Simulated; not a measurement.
# CdF2/Li2S: short-period superlattices, part 4 of 5

How do the layer thicknesses change the gap of CdF2/Li2S? The crystals are CdF2 fluorite(111) and Li2S fluorite(111), on a common net of side 3.96 Å (+2.0 % and -1.9 % against typed lattice constants near PBE's). Layer spacings come from each crystal relaxed along the normal on that net, and the joins take bond lengths estimated from both crystals. The stacks are then relaxed. The first steps treat the bulk crystals alone.

PBE DFT, plane waves, PAW files (the session's first sound run).

So far, gap on path (eV): step 3 (band edges, strain 0.0201, crystal CdF2 fluorite(111)) 2.88; step 5 (band edges, strain -0.0192, crystal Li2S fluorite(111)) 3.34; step 7 (band edges of the superlattice, atomic layers of each crystal 9×9) 0.831.

**8. Minibands and complex bands along the stacking, atomic layers of each crystal 9×9, gap between the searched band edges 0.831284 eV**

This step: PBE DFT, plane waves, PAW files; complex bands by layer matching along the plane's normal.

The whole cell is now the period, so open channels are minibands and Im kz is the decay through the stack.

The input, input.yaml:

```yaml
crystal:
  lattice:
    - [3.96, 0.0, 0.0]
    - [-1.98, 3.429460599, 0.0]
    - [0.0, 0.0, 19.1841502118]
  atoms:
    - { symbol: F, position: [0.0, 0.0, 0.015744208] }
    - { symbol: Cd, position: [0.3333333333, 0.6666666667, 0.0485173248] }
    - { symbol: F, position: [0.6666666667, 0.3333333333, 0.083041582] }
    - { symbol: F, position: [0.3333333333, 0.6666666667, 0.1649381803] }
    - { symbol: Cd, position: [0.6666666667, 0.3333333333, 0.1996865886] }
    - { symbol: F, position: [0.0, 0.0, 0.2344349969] }
    - { symbol: F, position: [0.6666666667, 0.3333333333, 0.3163315952] }
    - { symbol: Cd, position: [0.0, 0.0, 0.3508558524] }
    - { symbol: F, position: [0.3333333333, 0.6666666667, 0.3836289692] }
    - { symbol: Li, position: [0.0, 0.0, 0.5103877662] }
    - { symbol: S, position: [0.3333333333, 0.6666666667, 0.5384249192] }
    - { symbol: Li, position: [0.6666666667, 0.3333333333, 0.5783225589] }
    - { symbol: Li, position: [0.3333333333, 0.6666666667, 0.6610201195] }
    - { symbol: S, position: [0.6666666667, 0.3333333333, 0.6996865886] }
    - { symbol: Li, position: [0.0, 0.0, 0.7383530577] }
    - { symbol: Li, position: [0.6666666667, 0.3333333333, 0.8210506184] }
    - { symbol: S, position: [0.0, 0.0, 0.860948258] }
    - { symbol: Li, position: [0.3333333333, 0.6666666667, 0.888985411] }
kpoints:
  mp_grid: { grid: [8, 8, 2] }
scf:
  occupations: { method: fixed }
  max_iter: 120
hamiltonian:
  xc: pbe
output:
  eigenvalues: true
  transmission:
    leads: [[0, 0]]
    kpoints: [[0.0, 0.0], [0.5, 0.0]]
    e_range: [-1.5, 2.33]
    de: 0.05
```

Launch:

```console
> dft run input.yaml --threads 4 --pin off --max-ram 10240MiB --backend cpu --events-out ev --progress --plain --runs-dir out
```

Numbers of over 12 decimals in the logs are rounded to 6 here.

What it wrote:

```text
[...]
Crystal: 18 atoms, lattice volume = 260.533 Å³
Basis set: ecut = 420 eV, 5141 PW (Γ)
Bands: 87, of which v1, the nominal top of the filled ones, is band 69 counted from 1 (68 counted from 0)
Symmetry: 12 space group operations
[...]
k-points: 20 of 128
[...]
SCF iter   1: F=—  HF=-33560.862289 eV  |F-HF|=—  |Δ(HF+E_count)|=         —  Δρ=2.30e-3  dr2=2.09e-1  ethr=1.77e-3  ⟨swp⟩=5.0  Hψ=5512  notcnv=0  defer=320
[...]
SCF iter  10: F=-33560.799971 eV  HF=-33560.799971 eV  |F-HF|=1.14e-9  |Δ(HF+E_count)|=   1.12e-7  Δρ=4.32e-6  dr2=3.57e-8  ethr=7.25e-11  ⟨swp⟩=3.8  Hψ=3896  notcnv=0
SCF 1 converged in 10 iterations: F = -33560.799971 eV  dr2 = 3.57e-8
[...]
transmission: 24 of 48 steps passed
transmission: 48 of 48 steps passed
SCF converged after 10 iterations
Free energy (F): -33560.799971 eV
[...]
Internal energy: -33560.799971 eV  (E = F + TS)
E sigma→0 (E₀):  -33560.799971 eV
Fermi energy:    5.006099 eV
[...]
--- Band table (eV; the first three rows and the last of 20) ---
  k-point 0: bands = [... 65 lower, 4.7742, 4.8273, 5.0061, 5.0061, 5.8374, 6.6148, 8.2291, 10.2570, ... 14 higher]
  k-point 1: bands = [... 65 lower, 4.7742, 4.7742, 5.0061, 5.0061, 6.0134, 6.4699, 8.2760, 10.1316, ... 14 higher]
  k-point 2: bands = [... 65 lower, 4.6247, 4.6258, 4.9207, 4.9437, 6.2405, 6.8393, 8.4161, 10.5618, ... 14 higher]
  k-point 19: bands = [... 65 lower, 3.7093, 3.9272, 4.5781, 4.6851, 8.6009, 8.6028, 10.2103, 10.2265, ... 14 higher]
--- Transmission ---
  basis      : 121 plane waves across, 24 finite elements along
  points     : 2, as listed
  energies   : 77 from -1.500000 to 2.300000 eV about the Fermi level, 0.050000 eV apart; the leads are filled to 0.415642 eV, and channels, transmission and decay are at 0.400000 eV
  crystal 0  : F6Cd3Li6S3, at the sites [0, 0], period 19.1842 Å: whole cells are its period
    offset         : up to 0.0000 Å between an atom of the period and one for which it stands
    channels       : 0.000000e0 a spin
    conductance    : none, the energies end too early or step too widely for 300 K: set another output.transmission.e_range or a lower de, or, where they end at an eighth of basis.ecutwfc, a higher one
    slowest decay  : 0.1260 /Å at (0.0000, 0.0000)
```

Run time: 13 s. Hardware: 4 threads of Intel Xeon Platinum 8488C (Sapphire Rapids), shared host; peak memory 1 GiB.

Numbers from this step:

| Quantity | Value |
| --- | --- |
| decay constant at the filling level, zone centre | 0.1260 Å⁻¹ |
| decay constant at the filling level, slowest listed point | 0.126 Å⁻¹ |

Lower lead, k parallel (0, 0); values up to 0.9394 1/Å, a degenerate pair printed once or twice; energies at which all values exceed this have no row. Table of Im kz of the slowest decaying states by energy, zero at the highest filled level on the SCF mesh:

| energy (eV) | decay 1 (Å⁻¹) | decay 2 (Å⁻¹) |
| --- | --- | --- |
| -1.50 | 0.166 | - |
| -1.40 | 0.149 | - |
| -1.30 | 0.121 | - |
| -1.20 | 0.0545 | - |
| -1.10 | 0.0525 | - |
| -1.00 | 0.109 | - |
| -0.90 | 0.128 | - |
| -0.80 | 0.136 | - |
| -0.70 | 0.136 | - |
| -0.60 | 0.131 | 0.931 |
| -0.45 | 0.110 | 0.815 |
| -0.35 | 0.0777 | 0.924 |
| -0.25 | 0.747 | - |
| -0.15 | 0.0518 | 0.781 |
| -0.05 | 0.0959 | 0.755 |
| 0.00 | 0.107 | 0.328 |
| 0.05 | 0.115 | 0.770 |
| 0.15 | 0.124 | 0.836 |
| 0.25 | 0.128 | 0.869 |
| 0.35 | 0.128 | 0.891 |
| 0.45 | 0.123 | 0.907 |
| 0.55 | 0.114 | 0.920 |
| 0.65 | 0.0978 | 0.930 |
| 0.75 | 0.0703 | 0.938 |
| 0.85 | - | - |
| 0.95 | - | - |
| 1.05 | 0.0437 | - |
| 1.15 | 0.0680 | - |
| 1.25 | 0.0735 | - |
| 1.40 | 0.0536 | - |
| 1.50 | - | - |
| 1.60 | - | - |
| 1.70 | 0.0857 | - |
| 1.80 | 0.117 | - |
| 1.90 | 0.138 | - |
| 2.00 | 0.153 | - |
| 2.10 | 0.164 | - |
| 2.20 | 0.173 | - |
| 2.30 | 0.179 | - |

Lower lead, k parallel (0.5, 0); values up to 0.9394 1/Å, a degenerate pair printed once or twice; energies at which all values exceed this have no row. Im kz of the slowest decaying states against energy, zero at the highest filled level on the SCF mesh:

| energy (eV) | decay 1 (Å⁻¹) | decay 2 (Å⁻¹) | decay 3 (Å⁻¹) |
| --- | --- | --- | --- |
| -1.50 | 0.418 | 0.425 | 0.428 |
| -1.40 | 0.395 | 0.433 | 0.441 |
| -1.30 | 0.285 | 0.469 | 0.47 |
| -1.20 | 0.349 | 0.466 | 0.499 |
| -1.10 | 0.373 | 0.399 | 0.524 |
| -1.00 | 0.379 | 0.464 | 0.545 |
| -0.90 | 0.375 | 0.510 | 0.563 |
| -0.80 | 0.362 | 0.527 | 0.578 |
| -0.70 | 0.337 | 0.516 | 0.591 |
| -0.60 | 0.274 | 0.446 | 0.602 |
| -0.45 | 0.312 | 0.605 | 0.617 |
| -0.35 | 0.332 | 0.625 | 0.647 |
| -0.25 | 0.323 | 0.632 | 0.679 |
| -0.15 | 0.100 | 0.638 | 0.705 |
| -0.05 | 0.359 | 0.644 | 0.728 |
| 0.00 | 0.387 | 0.646 | 0.739 |
| 0.05 | 0.409 | 0.649 | 0.748 |
| 0.15 | 0.441 | 0.653 | 0.766 |
| 0.25 | 0.466 | 0.656 | 0.782 |
| 0.35 | 0.486 | 0.659 | 0.797 |
| 0.45 | 0.502 | 0.661 | 0.810 |
| 0.55 | 0.515 | 0.663 | 0.822 |
| 0.65 | 0.527 | 0.664 | 0.834 |
| 0.75 | 0.536 | 0.664 | 0.844 |
| 0.85 | 0.544 | 0.664 | 0.853 |
| 0.95 | 0.550 | 0.664 | 0.861 |
| 1.05 | 0.555 | 0.663 | 0.869 |
| 1.15 | 0.559 | 0.661 | 0.876 |
| 1.25 | 0.562 | 0.659 | 0.882 |
| 1.40 | 0.565 | 0.655 | 0.891 |
| 1.50 | 0.567 | 0.652 | 0.895 |
| 1.60 | 0.567 | 0.649 | 0.899 |
| 1.70 | 0.567 | 0.645 | 0.903 |
| 1.80 | 0.567 | 0.641 | 0.906 |
| 1.90 | 0.566 | 0.636 | 0.908 |
| 2.00 | 0.565 | 0.632 | 0.910 |
| 2.10 | 0.564 | 0.628 | 0.911 |
| 2.20 | 0.563 | 0.625 | 0.912 |
| 2.30 | 0.562 | 0.625 | 0.913 |

At the listed wavevectors the last open channel is at -0.20 eV and the next at +0.85 eV on the grid. At +0.40 eV, the grid energy nearest the filling level (the middle of the gap on the SCF mesh), the slowest state at the listed wavevectors decays with κ = 0.126 Å⁻¹, its amplitude falling by e over 7.9 Å.

**9. Relaxing the interfaces, stack CdF2 6 / Li2S 12, atomic layers of each crystal 6×12**

This step: PBE DFT, plane waves, PAW files.

System of this step: CdF2 (6) / Li2S (12). The cell holds 18 atoms: 4 F, 2 Cd, 8 Li and 4 S. Its edges and angles: a = 3.960 Å, b = 3.960 Å, c = 19.429 Å, α = 90.0°, β = 90.0°, γ = 120.0°. Regions: 0: CdF2, 6 atoms (4 F and 2 Cd); 1: Li2S, 12 atoms (8 Li and 4 S). The structure's axis is c.

The stack is relaxed at a fixed cell, since the spacings at the joins were only estimated. The total length stays as laid.

The input, input.yaml:

```yaml
crystal:
  lattice:
    - [3.96, 0.0, 0.0]
    - [-1.98, 3.429460599, 0.0]
    - [0.0, 0.0, 19.4294461829]
  atoms:
    - { symbol: F, position: [0.0, 0.0, 0.0] }
    - { symbol: Cd, position: [0.3333333333, 0.6666666667, 0.0389225525] }
    - { symbol: F, position: [0.6666666667, 0.3333333333, 0.077845105] }
    - { symbol: F, position: [0.3333333333, 0.6666666667, 0.1582472166] }
    - { symbol: Cd, position: [0.6666666667, 0.3333333333, 0.1971697691] }
    - { symbol: F, position: [0.0, 0.0, 0.2360923216] }
    - { symbol: Li, position: [0.6666666667, 0.3333333333, 0.3185303329] }
    - { symbol: S, position: [0.0, 0.0, 0.3617294655] }
    - { symbol: Li, position: [0.3333333333, 0.6666666667, 0.4049285981] }
    - { symbol: Li, position: [0.0, 0.0, 0.489402509] }
    - { symbol: S, position: [0.3333333333, 0.6666666667, 0.5326016416] }
    - { symbol: Li, position: [0.6666666667, 0.3333333333, 0.5758007742] }
    - { symbol: Li, position: [0.3333333333, 0.6666666667, 0.6602746851] }
    - { symbol: S, position: [0.6666666667, 0.3333333333, 0.7034738177] }
    - { symbol: Li, position: [0.0, 0.0, 0.7466729503] }
    - { symbol: Li, position: [0.6666666667, 0.3333333333, 0.8311468612] }
    - { symbol: S, position: [0.0, 0.0, 0.8743459938] }
    - { symbol: Li, position: [0.3333333333, 0.6666666667, 0.9175451264] }
kpoints:
  mp_grid: { grid: [8, 8, 2] }
scf:
  occupations: { method: fixed }
  max_iter: 120
hamiltonian:
  xc: pbe
output:
  eigenvalues: false
  forces: true
relax:
  f_tol: 0.02
  max_steps: 40
```

What it wrote:

```text
[...]
Crystal: 18 atoms, lattice volume = 263.865 Å³
Basis set: ecut = 420 eV, 5201 PW (Γ), exchange–correlation on 54×54×270 points (8 copies of the dense FFT grid, shifted against one another)
Bands: 76, of which v1, the nominal top of the filled ones, is band 58 counted from 1 (57 counted from 0)
Symmetry: 12 space group operations
[...]
k-points: 20 of 128
[...]
SCF iter   1: F=—  HF=-25002.553835 eV  |F-HF|=—  |Δ(HF+E_count)|=         —  Δρ=4.58e-3  dr2=3.03e-1  ethr=1.77e-3  ⟨swp⟩=5.0  Hψ=4647  notcnv=0  defer=312
[...]
SCF iter   7: F=-25002.492730 eV  HF=-25002.492730 eV  |F-HF|=6.57e-9  |Δ(HF+E_count)|=   4.78e-6  Δρ=4.88e-5  dr2=4.98e-6  ethr=8.62e-9  ⟨swp⟩=4.0  Hψ=4032  notcnv=0
SCF 1 converged in 7 iterations: F = -25002.492730 eV  dr2 = 4.98e-6
[...]
relax step   1: F+E_penalty+E_count = -25002.49273039 eV  Δ(F+E_penalty+E_count) = +0.000e0 eV  max|allowed force component| = 1.759e0 eV/Å  Δτ_max = 0.0000 Å  (7 SCF iters, dr2 threshold 1.00e-5 eV, accepted)
[...]
SCF iter   7: F=-25003.697208 eV  HF=-25003.697221 eV  |F-HF|=1.27e-5  |Δ(HF+E_count)|=   3.65e-6  Δρ=6.18e-5  dr2=2.55e-5  ethr=8.62e-8  ⟨swp⟩=2.5  Hψ=4180  notcnv=0
SCF 2 converged in 7 iterations: F = -25003.697208 eV  dr2 = 2.55e-5
relax step   2: F+E_penalty+E_count = -25003.69720783 eV  Δ(F+E_penalty+E_count) = -1.204e0 eV  max|allowed force component| = 8.932e-1 eV/Å  Δτ_max = 0.1948 Å  (7 SCF iters, dr2 threshold 1.00e-4 eV, accepted)
[...]
SCF iter   6: F=-25004.038599 eV  HF=-25004.038602 eV  |F-HF|=3.33e-6  |Δ(HF+E_count)|=   5.69e-5  Δρ=7.33e-5  dr2=1.93e-5  ethr=4.30e-8  ⟨swp⟩=2.1  Hψ=4954  notcnv=0
SCF 3 converged in 6 iterations: F = -25004.038599 eV  dr2 = 1.93e-5
relax step   3: F+E_penalty+E_count = -25004.03859892 eV  Δ(F+E_penalty+E_count) = -3.414e-1 eV  max|allowed force component| = 3.603e-1 eV/Å  Δτ_max = 0.1949 Å  (6 SCF iters, dr2 threshold 4.99e-5 eV, accepted)
[...]
relax step   4: F+E_penalty+E_count = -25004.15576166 eV  Δ(F+E_penalty+E_count) = -1.172e-1 eV  max|allowed force component| = 8.735e-2 eV/Å  Δτ_max = 0.2000 Å  (7 SCF iters, dr2 threshold 2.11e-5 eV, accepted)
[...]
relax step   5: F+E_penalty+E_count = -25004.16125008 eV  Δ(F+E_penalty+E_count) = -5.488e-3 eV  max|allowed force component| = 6.272e-2 eV/Å  Δτ_max = 0.0541 Å  (7 SCF iters, dr2 threshold 4.77e-7 eV, accepted)
SCF iter   1: F=—  HF=-25004.165939 eV  |F-HF|=—  |Δ(HF+E_count)|=         —  Δρ=1.70e-3  dr2=8.61e-3  ethr=3.90e-5  ⟨swp⟩=3.1  Hψ=2442  notcnv=0  defer=198
[...]
SCF iter   8: F=-25004.162705 eV  HF=-25004.162705 eV  |F-HF|=1.26e-8  |Δ(HF+E_count)|=   2.40e-9  Δρ=2.50e-6  dr2=1.81e-8  ethr=8.62e-11  ⟨swp⟩=4.0  Hψ=4102  notcnv=0
SCF 6 converged in 8 iterations: F = -25004.162705 eV  dr2 = 1.81e-8
relax step   6: F+E_penalty+E_count = -25004.16270521 eV  Δ(F+E_penalty+E_count) = -1.455e-3 eV  max|allowed force component| = 9.975e-3 eV/Å  Δτ_max = 0.0150 Å  (8 SCF iters, accepted)
SCF converged after 8 iterations
Free energy (F): -25004.162705 eV
[...]
Internal energy: -25004.162705 eV  (E = F + TS)
E sigma→0 (E₀):  -25004.162705 eV
Fermi energy:    4.147986 eV
[...]
--- Forces (eV/Å), atoms counted from 1 ---
  atom   1  F      0.00000000     0.00000000    -0.00276977
  atom   2  Cd    -0.00000000     0.00000000     0.00428920
  atom   3  F      0.00000000    -0.00000000     0.00372799
  atom   4  F      0.00000000     0.00000000    -0.00372799
  atom   5  Cd     0.00000000    -0.00000000    -0.00428920
  atom   6  F      0.00000000    -0.00000000     0.00276977
  atom   7  Li     0.00000000    -0.00000000    -0.00214092
  atom   8  S      0.00000000    -0.00000000     0.00997524
  atom   9  Li     0.00000000     0.00000000    -0.00520909
  atom  10  Li     0.00000000    -0.00000000    -0.00406637
  atom  11  S     -0.00000000     0.00000000     0.00552884
  atom  12  Li     0.00000000     0.00000000     0.00184050
  atom  13  Li     0.00000000    -0.00000000    -0.00184050
  atom  14  S      0.00000000    -0.00000000    -0.00552884
  atom  15  Li     0.00000000     0.00000000     0.00406637
  atom  16  Li     0.00000000    -0.00000000     0.00520909
  atom  17  S     -0.00000000     0.00000000    -0.00997524
  atom  18  Li     0.00000000     0.00000000     0.00214092
  max |Σ_I F_I| component: 2.44e-17 eV/Å
--- Relaxed structure (6 steps of the walk, 6 accepted, 0 SCFs on fresh bases) ---
  F+E_penalty+E_count = -25004.16270521 eV   max|allowed force component| = 9.975e-3 eV/Å
  atoms:
    - { symbol: F, position: [-5.5429896795628e-18, 2.2171958718251206e-18, 0.010569] }
    - { symbol: Cd, position: [0.333333, 0.666667, 0.043212] }
    - { symbol: F, position: [0.666667, 0.333333, 0.077482] }
    - { symbol: F, position: [0.333333, 0.666667, 0.158599] }
    - { symbol: Cd, position: [0.666667, 0.333333, 0.192869] }
    - { symbol: F, position: [5.542989679562799e-18, -2.2171958718251206e-18, 0.225512] }
    - { symbol: Li, position: [0.666667, 0.333333, 0.351215] }
    - { symbol: S, position: [-9.125370959219752e-18, 3.650148383687895e-18, 0.379142] }
    - { symbol: Li, position: [0.333333, 0.666667, 0.418895] }
    - { symbol: Li, position: [-5.781456717850293e-18, 2.3125826871401155e-18, 0.500435] }
    - { symbol: S, position: [0.333333, 0.666667, 0.538915] }
    - { symbol: Li, position: [0.666667, 0.333333, 0.576663] }
    - { symbol: Li, position: [0.333333, 0.666667, 0.659419] }
    - { symbol: S, position: [0.666667, 0.333333, 0.697166] }
[...]
- { symbol: Li, position: [0.666667, 0.333333, 0.817187] }
    - { symbol: S, position: [9.125370959219752e-18, -3.650148383687895e-18, 0.856939] }
    - { symbol: Li, position: [0.333333, 0.666667, 0.884866] }
[...]
```

It took 21 s on 4 threads; peak memory 1 GiB.

Step by step:

| step | energy less that of the first step (eV) | largest force component (eV/Å) |
| --- | --- | --- |
| 1 | 0.0000 | 1.7594 |
| 2 | -1.2045 | 0.8932 |
| 3 | -1.5459 | 0.3603 |
| 4 | -1.6630 | 0.0874 |
| 5 | -1.6685 | 0.0627 |
| 6 | -1.6700 | 0.0100 |

Forces are held to the 12 operations that the run works with; a distortion that breaks them can't arise in this run.

The atoms that moved most (Å):

| atom | dx | dy | dz | length |
| --- | --- | --- | --- | --- |
| Li7 | 0.000 | 0.000 | 0.635 | 0.635 |
| Li18 | 0.000 | 0.000 | -0.635 | 0.635 |
| S8 | 0.000 | 0.000 | 0.338 | 0.338 |
| S17 | 0.000 | 0.000 | -0.338 | 0.338 |
| Li9 | 0.000 | 0.000 | 0.271 | 0.271 |
| Li16 | 0.000 | 0.000 | -0.271 | 0.271 |
| Li10 | 0.000 | 0.000 | 0.214 | 0.214 |
| Li15 | 0.000 | 0.000 | -0.214 | 0.214 |

Numbers from this step:

| Property | Result |
| --- | --- |
| free energy | -25004.1627 eV |
| Fermi energy | 4.148 eV |

The largest force component on a free atom ends at 0.0100 eV/Å.

**10. Band edges of the superlattice, atomic layers of each crystal 6×12**

Another period, with its own band edges.

The input, input.yaml:

```yaml
crystal:
  lattice:
    - [3.96, 0.0, 0.0]
    - [-1.98, 3.429460599, 0.0]
    - [0.0, 0.0, 19.4294461829]
  atoms:
    - { symbol: F, position: [0.0, 0.0, 0.0105693818] }
    - { symbol: Cd, position: [0.3333333333, 0.6666666667, 0.0432121889] }
    - { symbol: F, position: [0.6666666667, 0.3333333333, 0.0774820503] }
    - { symbol: F, position: [0.3333333333, 0.6666666667, 0.1585990297] }
    - { symbol: Cd, position: [0.6666666667, 0.3333333333, 0.1928688912] }
    - { symbol: F, position: [0.0, 0.0, 0.2255116982] }
    - { symbol: Li, position: [0.6666666667, 0.3333333333, 0.3512150706] }
    - { symbol: S, position: [0.0, 0.0, 0.3791418016] }
    - { symbol: Li, position: [0.3333333333, 0.6666666667, 0.4188945381] }
    - { symbol: Li, position: [0.0, 0.0, 0.5004352731] }
    - { symbol: S, position: [0.3333333333, 0.6666666667, 0.5389152678] }
    - { symbol: Li, position: [0.6666666667, 0.3333333333, 0.5766625038] }
    - { symbol: Li, position: [0.3333333333, 0.6666666667, 0.6594185762] }
    - { symbol: S, position: [0.6666666667, 0.3333333333, 0.6971658122] }
    - { symbol: Li, position: [0.0, 0.0, 0.7356458069] }
    - { symbol: Li, position: [0.6666666667, 0.3333333333, 0.8171865419] }
    - { symbol: S, position: [0.0, 0.0, 0.8569392784] }
    - { symbol: Li, position: [0.3333333333, 0.6666666667, 0.8848660094] }
kpoints:
  mp_grid: { grid: [8, 8, 2] }
  band_path: { path: [VBM, CBM], npoints: 24 }
scf:
  occupations: { method: fixed }
  max_iter: 120
hamiltonian:
  xc: pbe
output:
  eigenvalues: true
  write_potential: true
  write_density: true
  volumetric_format: npy
```

What it wrote:

```text
[...]
Crystal: 18 atoms, lattice volume = 263.865 Å³
Basis set: ecut = 420 eV, 5201 PW (Γ)
Bands: 76, of which v1, the nominal top of the filled ones, is band 58 counted from 1 (57 counted from 0)
Symmetry: 12 space group operations
[...]
k-points: 20 of 128
[...]
SCF iter   1: F=—  HF=-25004.222183 eV  |F-HF|=—  |Δ(HF+E_count)|=         —  Δρ=2.33e-3  dr2=2.05e-1  ethr=1.77e-3  ⟨swp⟩=5.0  Hψ=4888  notcnv=0  defer=315
[...]
SCF iter   9: F=-25004.163209 eV  HF=-25004.163209 eV  |F-HF|=5.28e-8  |Δ(HF+E_count)|=   6.27e-7  Δρ=2.81e-6  dr2=2.60e-8  ethr=8.62e-11  ⟨swp⟩=12.9  Hψ=7789  notcnv=0
SCF 1 converged in 9 iterations: F = -25004.163209 eV  dr2 = 2.60e-8
[...]
SCF converged after 9 iterations
Free energy (F): -25004.163209 eV
[...]
Internal energy: -25004.163209 eV  (E = F + TS)
E sigma→0 (E₀):  -25004.163209 eV
Fermi energy:    4.148203 eV
[...]
--- Band table (eV; the first three rows and the last of 20) ---
  k-point 0: bands = [... 54 lower, 3.9789, 4.1103, 4.1437, 4.1437, 4.9840, 6.1543, 9.0392, 9.6672, ... 14 higher]
  k-point 1: bands = [... 54 lower, 3.9789, 3.9789, 4.1437, 4.1437, 5.0968, 6.1056, 9.2471, 9.2579, ... 14 higher]
  k-point 2: bands = [... 54 lower, 3.7827, 3.8582, 4.0666, 4.1482, 5.3394, 6.3408, 9.3627, 9.7541, ... 14 higher]
  k-point 19: bands = [... 54 lower, 3.0182, 3.2075, 3.7085, 3.7592, 7.6728, 7.7296, 9.2120, 9.7069, ... 14 higher]
```

The job ended after 20 s (4 threads; peak memory 0.97 GiB).

Numbers from this step:

```yaml
free_energy: -25004.1632 eV
gap_on_the_k_mesh: 0.8358 eV
gap_on_path: 0.8284 eV, by band count; negative where bands overlap
edge_places_on_path: 0, 0.2314 1/A along the path
```

The electronic bands at the labelled points (eV, zero at the Fermi level (highest filled level under fixed occupations); v1 is the highest filled band, c1 the lowest empty one):

| point | v4 | v3 | v2 | v1 | c1 | c2 | c3 | c4 |
| --- | --- | --- | --- | --- | --- | --- | --- | --- |
| VBM | -0.42 | -0.23 | -0.13 | 0.01 | 1.20 | 2.20 | 5.22 | 5.64 |
| halfway | -0.22 | -0.10 | -0.03 | 0.00 | 0.93 | 2.05 | 4.99 | 5.56 |
| CBM | -0.17 | -0.04 | 0.00 | 0.00 | 0.84 | 2.01 | 4.89 | 5.52 |

The searched edges give 0.828 eV, against 0.836 eV on the mesh.

[end of part 4 of 5]

[Logs are printed without paths, hosts, clocks, repeated set-up lines and the standing remarks that a program may print on its own settings, such as how far it seeks lower states.]

[Hosts, paths, dates, database ids (printed as entryN), source tags and the programs' standing remarks are cut or masked in the printed files.]
